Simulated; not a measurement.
# V2CO2 monolayer: phonon inputs changed

Which inputs matter for the phonons of V2CO2 monolayer, and which break the run?

Method: DFT PBEsol, scalar-relativistic, plane waves, PAW.

## (1) The starting structure

The cell holds 5 atoms: 1 C, 2 V and 2 O. Cell: a = 2.864 Å, b = 2.864 Å, c = 32.600 Å, α = 90.0°, β = 90.0°, γ = 120.0°. Vacuum lies along c.

## (2) Zone-centre response

The cell comes from relaxations at this level that are not shown. The zone centre comes first: it holds the modes that light can see, as far as symmetry allows. No field response is asked, since the mesh shows no gap.

input.yaml reads:

```yaml
crystal:
  lattice:
    - [2.8642446253, 0.0, 0.0]
    - [-1.4321223127, 2.4805086082, 0.0]
    - [0.0, 0.0, 32.6]
  atoms:
    - { symbol: C, position: [0.0, 0.0, 0.3067484663] }
    - { symbol: V, position: [0.3333333333, 0.6666666667, 0.3428869841] }
    - { symbol: V, position: [0.6666666667, 0.3333333333, 0.2706099485] }
    - { symbol: O, position: [0.6666666667, 0.3333333333, 0.3739071961] }
    - { symbol: O, position: [0.3333333333, 0.6666666667, 0.2395897365] }
  periodic: [true, true, false]
kpoints:
  mp_grid: { grid: [18, 18, 1] }
hamiltonian:
  xc: pbesol
scf:
  occupations: { method: methfessel_paxton, width: 0.15 }
output:
  eigenvalues: true
phonons:
  method: dfpt
```

On the command line:

```console
dft run input.yaml --threads 8 --pin off --max-ram 14336MiB --backend cpu --events-out ev --progress --plain --runs-dir out
```

Numbers of over 12 decimals in the logs are rounded to 6 here.

Output:

```text
Warning: crystal.symmetry: narrowed to the stabiliser of the run's FFT grids — unitary ops 12 → 6. A phonons.method: dfpt run fills in the rows of the dynamical matrix that it does not solve by its symmetry operations, which is exact only for operations that map its FFT grids onto themselves: filled in by any other, the frequencies could depend on the order in which like atoms are typed, or, by more than the grids' own error, on where the crystal sits among the grids' points. Excluded: 6 operations. The run can therefore solve more perturbations, solve them on more k-points, or both, and cost more. [rest of the remark cut]
Engine: dft, aarch64-unknown-linux-gnu
Pseudopotentials: kind: paw
Pseudopotential: C, paw, valence charge 4, recommended cutoff 420 eV (normal), C.paw
Pseudopotential: V, paw, valence charge 13, recommended cutoff 420 eV (normal), V.paw
Pseudopotential: O, paw, valence charge 6, recommended cutoff 420 eV (normal), O.paw
Functional definition: PBEsol
  exchange = pbesol_x
  correlation = pbesol_c
Crystal: 5 atoms, lattice volume = 231.616 Å³
Basis set: ecut = 420 eV, 4513 PW (Γ), exchange–correlation on 40×40×450 points (8 copies of the dense FFT grid, shifted against one another)
Bands: 26, of which v1, the nominal top of the filled ones, is band 21 counted from 1 (20 counted from 0)
Symmetry: 12 space group operations
k-points: 91 of 324 (irreducible under 2 space group operations, time reversal used)
Non-local potential: C, projectors of the file, l = 0: 2, l = 1: 2, l = 2: 1
Non-local potential: V, projectors of the file, l = 0: 3, l = 1: 2, l = 2: 3, l = 3: 1
Non-local potential: O, projectors of the file, l = 0: 2, l = 1: 2, l = 2: 1
PAW form: soft (Blöchl's): semilocal exchange-correlation on the pseudo side does not see the compensation charge
PAW frozen core: C, regenerated for the run's functional, and the local potential with it (the file was generated under x = pbe(κ = 0.804, μ = 0.219515), c = pbe(β = 0.066725))
PAW frozen core: V, regenerated for the run's functional, and the local potential with it (the file was generated under x = pbe(κ = 0.804, μ = 0.219515), c = pbe(β = 0.066725))
PAW frozen core: O, regenerated for the run's functional, and the local potential with it (the file was generated under x = pbe(κ = 0.804, μ = 0.219515), c = pbe(β = 0.066725))
PAW one-centre angular grid: C, 110 points (default); XC on 64 Gauss nodes
PAW one-centre angular grid: V, 590 points (default); XC on 64 Gauss nodes
PAW one-centre angular grid: O, 110 points (default); XC on 64 Gauss nodes
Initial density: superposition of atomic densities (neutral atoms: chi_scale 0, normalization atom), corrected by the library's trained network
Initial wavefunctions: pseudopotential atomic-orbital guess
Functional: x = pbesol(κ = 0.804, μ = 0.123457), c = pbesol(β = 0.046)
SCF iter   1: F=—  HF=-7141.520949 eV  |F-HF|=—  |Δ(HF+E_count)|=         —  Δρ=6.24e-3  dr2=6.33e-2  ethr=1.77e-3  ⟨swp⟩=10.0  Hψ=15983  notcnv=0
preconditioner: auto → LDOS  [metal: Δε(μ)=0.050 eV  Ē_g=8.088 eV  σ=0.150 eV  W_gap=0.27  n_scr=20 (ndim 8)  ℏωp=12.4 eV  f_vac=0.782  D(μ)=1.58/eV (n_scr^D=10)  β→1.0]
SCF iter   2: F=—  HF=-7141.514643 eV  |F-HF|=—  |Δ(HF+E_count)|=   6.31e-3  S|Δr|=    0.00e0  Δρ=4.67e-3  dr2=3.28e-2  ethr=1.51e-4  ⟨swp⟩=3.9  Hψ=7774  notcnv=0
SCF iter   3: F=—  HF=-7141.504957 eV  |F-HF|=—  |Δ(HF+E_count)|=   9.69e-3  S|Δr|=    0.00e0  Δρ=4.57e-4  dr2=4.94e-4  ethr=7.81e-5  ⟨swp⟩=3.4  Hψ=5198  notcnv=0
SCF iter   4: F=—  HF=-7141.505028 eV  |F-HF|=—  |Δ(HF+E_count)|=   7.11e-5  S|Δr|=    0.00e0  Δρ=1.39e-4  dr2=5.90e-5  ethr=1.18e-6  ⟨swp⟩=3.1  Hψ=5421  notcnv=0
SCF iter   5: F=—  HF=-7141.505033 eV  |F-HF|=—  |Δ(HF+E_count)|=   4.71e-6  S|Δr|=    0.00e0  Δρ=4.62e-5  dr2=2.61e-6  ethr=1.40e-7  ⟨swp⟩=3.3  Hψ=4603  notcnv=0
SCF iter   6: F=—  HF=-7141.505040 eV  |F-HF|=—  |Δ(HF+E_count)|=   7.22e-6  S|Δr|=    0.00e0  Δρ=1.43e-5  dr2=4.36e-7  ethr=6.21e-9  ⟨swp⟩=3.2  Hψ=5444  notcnv=0
SCF iter   7: F=—  HF=-7141.505040 eV  |F-HF|=—  |Δ(HF+E_count)|=   4.26e-8  S|Δr|=    0.00e0  Δρ=3.75e-6  dr2=3.12e-8  ethr=1.04e-9  ⟨swp⟩=4.1  Hψ=6119  notcnv=0
SCF iter   8: F=—  HF=-7141.505040 eV  |F-HF|=—  |Δ(HF+E_count)|=   5.27e-8  S|Δr|=    0.00e0  Δρ=1.36e-6  dr2=2.74e-9  ethr=7.44e-11  ⟨swp⟩=3.0  Hψ=4203  notcnv=0
SCF iter   9: F=—  HF=-7141.505040 eV  |F-HF|=—  |Δ(HF+E_count)|=   7.08e-9  S|Δr|=    0.00e0  Δρ=3.80e-7  dr2=2.55e-10  ethr=6.53e-12  ⟨swp⟩=3.7  Hψ=5579  notcnv=0
SCF iter  10: F=-7141.505040 eV  HF=-7141.505040 eV  |F-HF|=2.48e-10  |Δ(HF+E_count)|=   1.36e-9  S|Δr|=    0.00e0  Δρ=5.37e-8  dr2=3.25e-12  ethr=1.00e-12  ⟨swp⟩=11.9  Hψ=21251  notcnv=0
SCF 1 converged in 10 iterations: F = -7141.505040 eV  dr2 = 3.25e-12
  greatest PAW one-centre occupation: 1.000 electrons in one spin orbital (limit 2), on the V atom at site 2 (counted from 0), in its partial waves of l = 0
DFPT response loops at Γ: preconditioner auto → none (partly filled bands, converged f_vac=0.780); β = 0.50; Broyden in place of MSR1
SCF converged after 10 iterations
Stability not checked: this state was not tested for a lower state beside it, because cold or Methfessel-Paxton smearing, or corrected tetrahedra, fill the levels in a way that the test cannot read (fill_not_monotonic; see scf.lower_state_search)
Free energy (F): -7141.505040 eV
Harris-Foulkes:  -7141.505040 eV  (|F-HF|=2.48e-10)
Internal energy: -7141.505823 eV  (E = F + TS)
E sigma→0 (E₀):  -7141.505236 eV
Entropy (-TS):   0.000783 eV (0.157 meV/atom)
Fermi energy:    -6.585278 eV
--- Per-component energies (eV) ---
  E_band       = -1187.459096
  E_kinetic    = 1113.824761
  E_local      = -145465.644782  (includes V_loc(G=0)·N_el)
  E_nonlocal   = 27.361594
  E_hartree    = 72090.324999
  E_xc         = -454.816585
  E_vxc        = -579.254930  (∫ρ·V_xc dr)
  E_paw        = -2567.351825  (= ΣΔE_a)
  E_vpaw       = -464.400894  (= ΣTr[D̂ρ^β])
  E_aug_tail   = 0.005327  (compensation charges beyond the density's cutoff)
  E_ewald      = 68114.399654
  E_core_change = 0.391035  (= ΣΔE_core)
  E_smearing   = 0.000783  (= −TS)
  E_closure    = 0.000000  (closes the sum)
  Σ components = -7141.505040   (vs F -7141.505040, Δ=0.00e0)
--- Band table (eV; the first three rows and the last of 91) ---
  k-point 0: bands = [... 17 lower, -8.1697, -7.4402, -7.4402, -7.3445, -7.3445, -6.2425, -6.2209, -6.2209, ... 1 higher]
  k-point 1: bands = [... 17 lower, -8.1026, -8.0251, -7.9129, -7.0389, -6.9022, -6.2803, -6.1854, -6.0498, ... 1 higher]
  k-point 2: bands = [... 17 lower, -8.8265, -8.3933, -8.0064, -7.0455, -6.5935, -6.1235, -5.9873, -5.8046, ... 1 higher]
  k-point 90: bands = [... 17 lower, -10.4454, -10.1657, -9.7519, -6.7244, -5.9583, -5.7977, -5.3054, -4.9367, ... 1 higher]
--- Phonons (Γ-DFPT): 10 representative perturbations + reference, on 91 of 324 k-points (Σ response iterations 57) ---
  ASR residual: 6.220e-5 → 0.000e0 eV/Å²; symmetrization residual: 1.227e-5 eV/Å²
  The last average, over the group as it would stand without the narrowing to the FFT grids, took up to 2.917e-6 eV/Å² of the zone centre's force constants
  ASR residual per site (eV/Å²): 2.13e-5 5.80e-6 5.93e-6 6.22e-5 5.75e-5
  Γ frequencies (cm⁻¹): 0.00 0.00 0.00 97.25 97.25 299.14 320.70 320.70 367.74 367.74 596.10 599.41 654.71 654.71 760.18
  non-analytic LO–TO correction: not included (Born effective charges unavailable; polar crystals: no LO–TO splitting at Γ)
```

It took 2.1 min on 8 threads of Arm Neoverse V1, shared host; peak memory 2.2 GiB; 16 min of CPU time.

The column dr2 measures how far the density is from self-consistency, as an energy; F and HF (Harris–Foulkes) agree once it is small.

This run has no spin polarisation, although V can carry a moment.

This step gave:

```yaml
gap_on_the_k_mesh: 0 eV
sum_rule_residual_before_enforcement: 6.22e-5 eV/Å²
point_group: -3m
area_per_atom: 1.421 Å²
highest_optical_mode_at_the_zone_centre_no_lo_to_term: 760.2 cm⁻¹
lowest_optical_zone_centre_mode: 97.25 cm⁻¹
```

Patterns of degenerate modes are one choice out of their space. The modes at Γ (shares of kinetic energy by element, %):

| mode | frequency (cm⁻¹) | symmetry | C % | V % | O % |
| --- | --- | --- | --- | --- | --- |
| 1 | 0.0 | acoustic | 8 | 70 | 22 |
| 2 | 0.0 | acoustic | 8 | 70 | 22 |
| 3 | 0.0 | acoustic | 8 | 70 | 22 |
| 4 | 97.2 | Eg | 0 | 100 | 0 |
| 5 | 97.2 | Eg | 0 | 100 | 0 |
| 6 | 299.1 | A1g | 0 | 75 | 25 |
| 7 | 320.7 | Eg | 0 | 0 | 100 |
| 8 | 320.7 | Eg | 0 | 0 | 100 |
| 9 | 367.7 | Eu | 0 | 25 | 75 |
| 10 | 367.7 | Eu | 0 | 25 | 75 |
| 11 | 596.1 | A1g | 0 | 25 | 75 |
| 12 | 599.4 | A2u | 0 | 24 | 76 |
| 13 | 654.7 | Eu | 92 | 5 | 3 |
| 14 | 654.7 | Eu | 92 | 5 | 3 |
| 15 | 760.2 | A2u | 92 | 7 | 2 |

Displacements in mode 4 (97.2 cm⁻¹), the largest set to 1:
```
C1   0.00  0.00  0.00
V2   0.61  1.00  0.00
V3  -0.61 -1.00  0.00
O4   0.00  0.00  0.00
O5   0.00  0.00  0.00
```

Displacements in mode 15 (760.2 cm⁻¹), the largest set to 1:
```
C1   0.00  0.00  1.00
V2   0.00  0.00 -0.09
V3   0.00  0.00 -0.09
O4   0.00  0.00 -0.08
O5   0.00  0.00 -0.08
```

Before it was imposed, the acoustic sum rule was missed by 6.2e-5 eV/Å². Small misses are needed for a sound result but don't prove that mesh and cutoff are converged. The lowest optical mode is real, 97.2 cm⁻¹.

## (3) Response at finite wavevector

Stability and thermal properties need the whole zone. Linear response on a 4×4×1 q mesh gives force constants as far as a supercell of that size would.

input.yaml, as its differences from that of step 2:

```diff
@@ -13,3 +13,3 @@
 kpoints:
-  mp_grid: { grid: [18, 18, 1] }
+  mp_grid: { grid: [20, 20, 1] }
 hamiltonian:
@@ -22 +22,10 @@
   method: dfpt
+  qmesh: [4, 4, 1]
+  temperatures: { t_max: 1000, t_step: 50 }
+  qpath:
+    path:
+      - [0.0, 0.0, 0.0]
+      - [0.5, 0.0, 0.0]
+      - [0.33333333, 0.33333333, 0.0]
+      - [0.0, 0.0, 0.0]
+    npoints: 10
```

Output:

```text
[...]
Crystal: 5 atoms, lattice volume = 231.616 Å³
Basis set: ecut = 420 eV, 4513 PW (Γ), exchange–correlation on 40×40×450 points (8 copies of the dense FFT grid, shifted against one another)
Bands: 26, of which v1, the nominal top of the filled ones, is band 21 counted from 1 (20 counted from 0)
Symmetry: 12 space group operations
k-points: 44 of 400 (irreducible under 6 space group operations, time reversal used)
[...]
SCF iter   1: F=—  HF=-7141.520935 eV  |F-HF|=—  |Δ(HF+E_count)|=         —  Δρ=6.23e-3  dr2=6.31e-2  ethr=1.77e-3  ⟨swp⟩=9.9  Hψ=7640  notcnv=0
[...]
SCF iter  10: F=-7141.505018 eV  HF=-7141.505018 eV  |F-HF|=1.32e-10  |Δ(HF+E_count)|=   1.51e-9  S|Δr|=    0.00e0  Δρ=7.37e-8  dr2=5.59e-12  ethr=1.00e-12  ⟨swp⟩=11.9  Hψ=10232  notcnv=0
SCF 1 converged in 10 iterations: F = -7141.505018 eV  dr2 = 5.59e-12
[...]
phonons: the bands overlap, so this run is a metal and interpolates without the dipole-dipole term. If the crystal is really an insulator or semiconductor, its LO-TO splitting is missing
NSCF: frozen V_eff on 44 k-points
[...]
DFPT response loops at q = (0, 0, 0) (fractional): preconditioner auto → none (partly filled bands, converged f_vac=0.780); β = 0.50; Broyden in place of MSR1
[...]
SCF converged after 10 iterations
[...]
Free energy (F): -7141.505018 eV
[...]
Internal energy: -7141.505959 eV  (E = F + TS)
E sigma→0 (E₀):  -7141.505253 eV
Entropy (-TS):   0.000941 eV (0.188 meV/atom)
Fermi energy:    -6.584975 eV
[...]
--- Band table (eV; the first three rows and the last of 44) ---
  k-point 0: bands = [... 17 lower, -8.1697, -7.4402, -7.4402, -7.3446, -7.3446, -6.2426, -6.2210, -6.2210, ... 1 higher]
  k-point 1: bands = [... 17 lower, -8.1098, -7.9581, -7.8622, -7.0555, -6.9460, -6.2864, -6.1936, -6.0710, ... 1 higher]
  k-point 2: bands = [... 17 lower, -8.6601, -8.3023, -8.0111, -7.0288, -6.6338, -6.1615, -6.0463, -5.8586, ... 1 higher]
  k-point 43: bands = [... 17 lower, -10.8007, -10.2518, -10.0613, -6.3855, -6.0745, -6.0384, -4.9766, -4.9518, ... 1 higher]
--- Phonons (Γ-DFPT): 10 representative perturbations + reference (Σ response iterations 48) ---
  ASR residual: 7.538e-5 → 0.000e0 eV/Å²; symmetrization residual: 6.361e-6 eV/Å²
[...]
ASR residual per site (eV/Å²): 1.18e-5 1.25e-5 1.86e-5 7.54e-5 7.32e-5
[...]
--- Phonons (arbitrary-q DFPT): 4 irreducible q on the 4×4×1 mesh ---
  q = [0.0000, 0.0000, 0.0000] (star 1, of the zone-centre solve; hermiticity 4.87e-7, symmetrization 5.77e-11, taken by the last average 1.18e-7): -0.00 -0.00 0.00 98.09 98.09 299.11 321.51 321.51 367.87 367.87 595.57 599.43 654.78 654.78 760.21
  q = [0.0000, 0.2500, 0.0000] (star 6, 15 solved perturbations on 210 of 400 k-point pairs; hermiticity 3.18e-7, symmetrization 5.72e-9, taken by the last average 1.33e-7): 90.58 110.84 176.09 205.53 249.96 265.14 354.31 363.55 370.15 430.29 553.43 564.07 641.57 693.23 755.00
[...]
q = [0.2500, 0.2500, 0.0000] (star 6, 10 solved perturbations in 3050 linear systems a pass and spin channel, the states on 400 of 400 k-point pairs; hermiticity 3.16e-7, symmetrization 7.96e-11, taken by the last average 1.51e-7): 120.46 148.29 176.99 213.20 238.35 275.82 390.89 403.32 431.74 438.56 525.94 526.18 643.65 723.43 738.11
  sum rule: each row above includes the acoustic sum rule's correction from the zone centre's row sums; it moved no ω² by more than (1.13 cm⁻¹)²
  mesh force constants: q→R imaginary residual 2.42e-18; ASR residual 7.538e-5 → 0.000e0 eV/Å²; symmetrization residual 1.776e-14 eV/Å²
  interpolated dispersion: 31 rows × 15 modes
  density of states and harmonic sums: on the 28×28×1 q-mesh, interpolated from the force constants of a 4×4×1 supercell (no non-analytic term)
  largest difference from the sums on the solved wave vectors: F 3.36e-2 eV, S 4.62e-5 and C_V 1.25e-5 eV/K
  zero-point energy: 0.365608 eV/cell   skipped modes (ω ≤ 0): 7, of them read as no rigid motion or as one in doubt: 4 (3.827e-2 modes/cell left out, lowest -22.21 cm⁻¹)   left out of the sums: 2.81e-3 of the cell's modes: C_V's classical limit lies that fraction below 3 k_B per atom; for a crystal, a wire or a layer, F and S can be off by more, and a phonons.interpolated_qmesh denser along its periods is the remedy for the sampling
```

The job ended after 17 min (8 threads; peak memory 5.1 GiB; 2.2 h of CPU time).

Numbers from this step:

| Quantity | Value |
| --- | --- |
| sum-rule residual before enforcement | 7.54e-5 eV/Å² |
| lowest frequency on the path | -21.67 cm⁻¹ |
| highest frequency on the path or at a solved wavevector | 765.2 cm⁻¹ |
| lowest optical zone-centre mode | 98.09 cm⁻¹ |
| lowest mode on the q mesh (acoustic modes at Γ apart) | 70.83 cm⁻¹ |

Frequencies (cm⁻¹) solved at each irreducible wavevector; negative means imaginary. Frequencies by wavevector, by row:

| q in reciprocal lattice units | star | mode 1 | mode 2 | mode 3 | mode 4 | mode 13 | mode 14 | mode 15 |
| --- | --- | --- | --- | --- | --- | --- | --- | --- |
| 0 0 0 | 1 | 0 | 0 | 0 | 98.1 | 654.8 | 654.8 | 760.2 |
| 0 0.25 0 | 6 | 90.6 | 110.8 | 176.1 | 205.5 | 641.6 | 693.2 | 755 |
| 0 -0.5 0 | 3 | 70.8 | 140.7 | 193.2 | 224.7 | 644.2 | 720.3 | 765.2 |
| 0.25 0.25 0 | 6 | 120.5 | 148.3 | 177 | 213.2 | 643.6 | 723.4 | 738.1 |

Symmetry leaves 4 wavevectors to solve. The lowest mode among them, the acoustic zeros apart, lies at q = (0, -0.5, 0) and is real, 70.8 cm⁻¹. Between them the interpolated path dips to 22i cm⁻¹.

## (4) Test: a path without a q mesh

The change under test: a path without a q mesh. Against the base run the input also has a 18×18×1 k mesh and a cap on SCF iterations.

input.yaml, the sections that differ from step 3:

```yaml
kpoints:
  mp_grid: { grid: [18, 18, 1] }
scf:
  occupations: { method: methfessel_paxton, width: 0.15 }
  max_iter: 100
phonons:
  method: dfpt
  qpath: { path: [[0, 0, 0], [0.5, 0, 0]], npoints: 10 }
# crystal, hamiltonian, output: as in step 3
```

Output:

```text
Error: invalid value for `phonons.qpath`: set with method: dfpt but no qmesh — the dispersion is interpolated from the force constants that qmesh's solves give; without qmesh the run has at most the zone centre's force constants, and it interpolates nothing from them; set qmesh ([4, 4, 4], say), the mesh of wave vectors that is solved, alongside qpath
```

The job ended after 0.01 s (8 threads; peak memory 0.09 GiB).

The input was rejected at the start.

The program's message: “Error: invalid value for `phonons.qpath`: set with method: dfpt but no qmesh — the dispersion is interpolated from the force constants that qmesh's solves give; without qmesh the run has at most the z …”

The fault put into the input: a path without a q mesh.

(Continued in part 2 of 2.)

[Logs are printed without paths, hosts, clocks, repeated set-up lines and the standing remarks that a program may print on its own settings, such as how far it seeks lower states.]

[Hosts, paths, dates, database ids (printed as entryN), source tags and the programs' standing remarks are cut or masked in the printed files.]
